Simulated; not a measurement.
## Predicting a coupling of 1 ML Fe on Ag(001), 2 substrate layers from a short series in in-plane strain

One exchange coupling of 1 ML Fe on Ag(001), 2 substrate layers was computed for several values of in-plane strain. Fit a simple law to all rows but one, and predict the row left out.

Method: LDA; plane-wave spin-polarised DFT, collinear, PAW, exchange couplings from one run's states; PAW set soft_1.

In doubt: couplings from runs with rigid moments are approximate, which bears on exchange couplings and what follows from them.

### Step 1. The starting structure

The cell holds 3 atoms: 2 Ag and 1 Fe. Cell: a = 2.889 Å, b = 2.889 Å, c = 17.815 Å, α = 90.0°, β = 90.0°, γ = 90.0°. pseudomorphic film on a typed substrate lattice, hard-sphere layer spacings, unrelaxed, 14 A of vacuum. Vacuum lies along c.

### Step 2. The reference run

Contents of input.yaml:

```yaml
crystal:
  lattice:
    - [2.888885, 0.0, 0.0]
    - [0.0, 2.888885, 0.0]
    - [0.0, 0.0, 17.815088]
  atoms:
    - { symbol: Ag, position: [0.0, 0.0, 0.392925] }
    - { symbol: Ag, position: [0.5, 0.5, 0.507589] }
    - { symbol: Fe, position: [0.0, 0.0, 0.607075], spin: 3.0 }
magnetization:
  spin_polarized: true
kpoints:
  mp_grid: { grid: [14, 14, 1] }
  band_path:
    path: [[0.0, 0.0, 0.0], [0.0, 0.5, 0.0], [0.5, 0.5, 0.0], [0.0, 0.0, 0.0]]
    npoints: 11
hamiltonian:
  xc: lda
  pseudopotentials: { kind: paw, paw: { folder: soft_1 }, xc_functional: pbe }
scf:
  occupations: { method: fermi_dirac, width: 0.1 }
  lower_state_search: "off"
output:
  write_bands: true
  eigenstates:
    nscf_kmesh: { grid: [20, 20, 1] }
    top_band: c40
    exchange_couplings: { magnetic: [{ species: Fe }], moments: rigid }
checkpoint:
  read: ground.run
```

Started as:

```
$ dft run input.yaml --threads 4 --pin off --max-ram 8192MiB --backend cpu --events-out ev --progress --plain --runs-dir out
```

Numbers of over 12 decimals in the logs are rounded to 6 here.

The log of the run:

```text
[...]
k-point 0 ↑: bands = [... 23 lower, -0.7739, -0.7602, -0.3249, 0.2510, 0.2510, 0.4929, 1.4719, 3.6476, ... 4 higher]
  k-point 1 ↑: bands = [... 23 lower, -0.7986, -0.7388, -0.3083, 0.1694, 0.2580, 0.4756, 1.6133, 3.8269, ... 4 higher]
  k-point 2 ↑: bands = [... 23 lower, -0.8946, -0.6510, -0.2607, 0.0014, 0.2719, 0.4314, 1.9855, 4.3097, ... 4 higher]
  k-point 35 ↓: bands = [... 23 lower, 1.9468, 1.9468, 2.9439, 3.7209, 4.8685, 4.8685, 7.7770, 7.7770, ... 4 higher]
[key lines of the parts left out:]
SCF converged after 3 iterations
Magnetization: 3.0572 μB (28.5286 up, 25.4714 down)
Free energy (F): -19333.218362 eV
Fermi energy:    2.146971 eV
```

Wall time 47 s (4 threads of Arm Neoverse V2, shared host); peak memory 0.91 GiB.

The state is ferromagnetic, the couplings are taken by the formula for rigid moments, and E = −Σ J_ij e_i·e_j over ordered pairs of unit vectors. The series follows the Fe–Fe pairs at 2.89 Å that are the strongest in this run. The other runs scale the plane of the sheet and the atoms with it by 1 + ε, without relaxing, and converge the same order anew.

### Step 3. The series

| strain ε (%) | J (meV) | mean-field temperature (K) | largest moment (μB) | cheapest rotation on the mesh | gap |
| --- | --- | --- | --- | --- | --- |
| -4 | 25.67 | 892 | 2.91 | not negative | none |
| -2 | ? | ? | ? | ? | ? |
| -1 | 23 | 809 | 2.99 | not negative | none |
| 0 | 22.16 | 783 | 3.01 | not negative | none |
| +1 | 21.33 | 758 | 3.03 | not negative | none |
| +2 | 20.51 | 731 | 3.05 | not negative | none |
| +4 | 18.91 | 677 | 3.09 | not negative | none |

The cheapest rotation is the lowest energy of a small turn of the moments; a negative one marks a state that is not the lowest by its couplings. Wanted: J at strain ε = -2 %.

### Step 4. The fit

J is a net of several terms, and no law is assured; as a first guess try a power of the distance, |J| ∝ d^(−n), a straight line of ln|J| against ln(1 + ε): ln|J| = a + b ln(1 + ε), with n = −b.

| x = ln(1 + ε) | y = ln\|J\| | x − x̄ | y − ȳ | fit |
| --- | --- | --- | --- | --- |
| -0.04082 | 3.245 | -0.0438 | 0.162 | 3.250 |
| -0.01005 | 3.135 | -0.0131 | 0.0522 | 3.133 |
| 0 | 3.098 | -0.00302 | 0.0150 | 3.095 |
| 0.009950 | 3.060 | 0.00693 | -0.0232 | 3.057 |
| 0.01980 | 3.021 | 0.0168 | -0.0624 | 3.019 |
| 0.03922 | 2.940 | 0.0362 | -0.144 | 2.946 |

With x̄ = 0.003017 and ȳ = 3.083, least squares gives b = Σ(x − x̄)(y − ȳ)/Σ(x − x̄)² = -3.804 and a = ȳ − b x̄ = 3.095. At x = -0.02020 the line gives y = 3.172, so J = 23.8 meV.

### Step 5. What came out

| Item | Value |
| --- | --- |
| J predicted by the fit | 23.8 meV |
| J of the withheld run | 23.9 meV |
| mean-field temperature of the withheld run | 834 K |
| largest moment of the withheld run | 2.96 μB |
| its cheapest rotation and gap | not negative, none |

In words: The fit predicts 23.8 meV, and the withheld run gave 23.9 meV: a miss of under 1 %. The line holds the rows used within 1 % of J. The mean exponent is n = 3.8; between neighbouring rows it runs from 3.6 to 4.2. In 7 of the 7 runs the program gave no Tyablikov temperature (low dimensional).

What this leaves open: Computed site moments are counted inside spheres whose size follows the cell. Couplings at rigid moments can miss size and sign. Atoms were strained with the cell and not relaxed. Temperatures are mean-field values for classical spins, which lie above the model's own transition. Against total energies, these couplings put the other orders at 118 meV («antiferro q=(0,1/2,0) +−», self-consistent 138) and 178 meV («antiferro q=(1/2,1/2,0) +−», self-consistent 246) a magnetic atom above «ferro +» (free energies at a smearing of 0.1 eV; pairs out to 8.2 Å, the last 1 Å of which moves the sums by up to 1.0e-4 meV; q in fractions of the reciprocal vectors of the smallest cell). The program's own search for lower states was off in the run that this rests on.

[Logs and program files are shortened in this print: banners, set-up blocks, solver, clock and traceback lines can be left out without a mark of their own.]

[Logs are printed without paths, hosts, clocks, repeated set-up lines and the standing remarks that a program may print on its own settings, such as how far it seeks lower states.]

[Hosts, paths, dates, database ids (printed as entryN), source tags and the programs' standing remarks are cut or masked in the printed files.]

[Where a cell is said to come from a database of computed structures, the database is the Materials Project.]
